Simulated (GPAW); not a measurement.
# Ballistic transport through a C chain with an Al atom on top of one atom, cheap and dear, part 2 of 2

Wanted: the zero-bias transmission of a C chain with an Al atom on top of one atom on a ladder of levels, with run times.

GPAW 26.7.0; GPAW LCAO, PAW setups; Landauer transmission from Green's functions with principal layers (ASE), zero bias.

So far, transmission at the Fermi level (one spin): step 2 (double-zeta polarised basis, PBE, GPAW) 1.99; step 3 (basis szp(dzp), PBE, GPAW) 1.99; step 4 (basis sz(dzp), PBE, GPAW) 1.98; step 5 (revPBE) 1.99.

## 8. K-points along the lead 40, functional LDA, SCF mesh 1×1×6: lead_nz = 40, xc = "LDA" and scf_mesh = [1, 1, 6] (continued)

Not self-consistent under bias; the bias window is split evenly. The current through one cell, from the zero-bias transmission by bias:

```csv
bias (V),"current through one cell, from the zero-bias transmission (μA)"
0.100,15.4
0.200,30.8
0.500,76.2
1.000,153
1.500,230
2.000,307
```

Table of transmission of the three most open eigenchannels by energy, zero at the Fermi level:

```csv
energy (eV),channel 1,channel 2,channel 3
-2.000,0.997,0.993,0
-1.800,0.997,0.994,0
-1.600,0.997,0.994,0
-1.400,0.997,0.995,0
-1.200,0.997,0.995,0
-1.000,0.997,0.996,0
-0.800,0.997,0.996,0
-0.600,0.998,0.996,0
-0.400,1.000,0.996,0
-0.200,0.996,0.964,0
0.000,0.996,0.991,0
0.200,0.996,0.994,0
0.400,0.996,0.994,0
0.600,0.996,0.995,0
0.800,0.996,0.995,0
1.000,0.996,0.995,0
1.200,0.996,0.995,0
1.400,0.996,0.995,0
1.600,0.996,0.995,0
1.800,0.996,0.995,0
2.000,0.996,0.994,0
```

The conductance equals that of the dzp run to 0.2 %.

## 9. Grid spacing 0.25

The real-space grid carries density and potential; a coarse one breaks translation symmetry along the lead and scatters electrons that should pass.

Contents of run.py:

```python
import json
import numpy as np
from ase import Atoms
from ase.transport.calculators import TransportCalculator
from gpaw import GPAW, FermiDirac
from gpaw.lcao.tools import get_lcao_hamiltonian
from scipy.linalg import eigh

# The junction with lead layers at both ends, along the third cell vector
device = Atoms(
    ['C', 'C', 'C', 'C', 'C', 'C', 'C', 'Al', 'C', 'C', 'C', 'C', 'C', 'C'],
    positions=[
        [4.50000, 4.50000, 0.64000],
        [4.50000, 4.50000, 1.92000],
        [4.50000, 4.50000, 3.20000],
        [4.50000, 4.50000, 4.48000],
        [4.50000, 4.50000, 5.76000],
        [4.50000, 4.50000, 7.04000],
        [4.50000, 4.50000, 8.32000],
        [6.15540, 4.50000, 8.32000],
        [4.50000, 4.50000, 9.60000],
        [4.50000, 4.50000, 10.88000],
        [4.50000, 4.50000, 12.16000],
        [4.50000, 4.50000, 13.44000],
        [4.50000, 4.50000, 14.72000],
        [4.50000, 4.50000, 16.00000]],
    cell=[[9.0, 0.0, 0.0], [0.0, 9.0, 0.0], [0.0, 0.0, 16.64]],
    pbc=True)

# One principal layer of the lead: the first 4 atoms of the device
lead = Atoms(
    ['C', 'C', 'C', 'C'],
    positions=[
        [4.50000, 4.50000, 0.64000],
        [4.50000, 4.50000, 1.92000],
        [4.50000, 4.50000, 3.20000],
        [4.50000, 4.50000, 4.48000]],
    cell=[[9.0, 0.0, 0.0], [0.0, 9.0, 0.0], [0.0, 0.0, 5.12]],
    pbc=True)

settings = dict(mode='lcao', basis='dzp', xc='PBE', h=0.25,
                occupations=FermiDirac(0.1), maxiter=250,
                mixer=dict(beta=0.1, nmaxold=8, weight=100.0),
                convergence=dict(density=0.0001))
energies = np.arange(-2, 2 + 1e-9, 0.05)
eta = 0.0001
n1, n2 = 1, 1
# k and -k transmit alike, so half of the mesh across the current serves
mesh = [(i, j) for i in range(n1) for j in range(n2) if (i, j) <= (-i % n1, -j % n2)]
weights = np.array([1 if (i, j) == (-i % n1, -j % n2) else 2 for i, j in mesh]) / (n1 * n2)

# [... helper functions left out ...]
fermi_lead = ground_state(lead, (1, 1, 22), 'lead.txt')
fermi_device = ground_state(device, (1, 1, 5), 'device.txt')
# [... loop over the mesh left out, but for ...]
        # Shift the lead onto the potential of the device's first layer
        shift = ((H[:, 0, 0] - H0[:, 0, 0]) / S0[0, 0]).real.mean()
# [...]
kT = 8.617333e-5 * 300
bias = [0.1, 0.2, 0.5, 1.0, 1.5, 2.0]
# [... integrals and printing left out ...]
```

Launch:

```console
OMP_NUM_THREADS=1 OPENBLAS_NUM_THREADS=1 python run.py
```

Log:

```text
basis functions: device 182, principal layer 52
Fermi level: lead -4.2184 eV, device -3.9075 eV; lead shifted by -0.0177 eV
largest coupling past the next layer 1.01e-04 eV, largest misfit of the first layer 0.056 eV
  E-E_F (eV)   T (one spin)  [channel counts left out]
    -2.000    1.9899e+00
    -1.950    1.9901e+00
    -1.900    1.9903e+00
    -1.850    1.9904e+00
    -1.800    1.9906e+00
    -1.750    1.9907e+00
    -1.700    1.9908e+00
    -1.650    1.9910e+00
    -1.600    1.9911e+00
    -1.550    1.9912e+00
    -1.500    1.9913e+00
    -1.450    1.9914e+00
    -1.400    1.9915e+00
    -1.350    1.9916e+00
    -1.300    1.9917e+00
    -1.250    1.9918e+00
[...]
1.650    1.9908e+00
     1.700    1.9907e+00
     1.750    1.9906e+00
     1.800    1.9905e+00
     1.850    1.9903e+00
     1.900    1.9902e+00
     1.950    1.9900e+00
     2.000    1.9898e+00
conductance at 300 K: 1.9862 G0 a cell; thermopower -0.1046 uV/K
current from the zero-bias T(E) at 0.1 V: 15.388 uA
current from the zero-bias T(E) at 0.2 V: 30.77 uA
current from the zero-bias T(E) at 0.5 V: 76.609 uA
current from the zero-bias T(E) at 1.0 V: 153.14 uA
current from the zero-bias T(E) at 1.5 V: 230.32 uA
current from the zero-bias T(E) at 2.0 V: 307.48 uA
```

The job ended after 15 s (1 thread of Arm Neoverse V2, shared host; peak memory 0.37 GiB).

The run finished with changed settings (h = 0.25); it serves as a test.

The two runs compared:

```csv
quantity,this run,sound run,difference
conductance (G₀),1.9862,1.9862,-4.4e-5
largest coupling past the next principal layer (eV),1.012e-4,1.025e-4,-1.3e-6
largest misfit of the first principal layer (eV),0.056427,0.054892,0.00153
shift that aligns the lead (eV),-0.017727,-0.018977,0.00125
transmission at the Fermi level (one spin),1.9865,1.9865,-4.5e-5
```

## 10. Results

| Quantity | Value |
| --- | --- |
| conductance | 1.99 G₀ |
| transmission at the Fermi level, mean of the spins | 1.99 |
| thermopower | about 0 (under 1.5 μV/K) |

In words: In the dzp basis the junction conducts 1.99 G₀ at 300 K, with T = 1.99 a spin at the Fermi level; the sz basis reaches that conductance within 10 %. At the Fermi level two eigenchannels carry the current (1.00 and 0.99). Measured against the first run (dzp), the nearest curve is that of dzp-revPBE (r.m.s. 0.0072) and the farthest that of sz (0.11). Over the compared runs wall time goes from 11 s (sz) to 21 s (dzp), on a shared host. The geometry was built from estimated bond lengths and not relaxed, so the numbers describe this model structure. The run had no spin polarisation, so a magnetic state, which chains and small molecules with open shells often have, wasn't tested. An evenly spaced straight chain is an idealisation: free chains tend to dimerise, zigzag or, where a band edge lies near the Fermi level, turn magnetic. The currents use the zero-bias T(E) throughout, which holds only while the bias is small against the distance to the nearest feature. The energy step is wider than the thermal energy, so the conductance and thermopower rest on interpolation of T(E).

[Logs are printed without paths, hosts, clocks, repeated set-up lines and the standing remarks that a program may print on its own settings, such as how far it seeks lower states.]

[Hosts, paths, dates, database ids (printed as entryN), source tags and the programs' standing remarks are cut or masked in the printed files.]
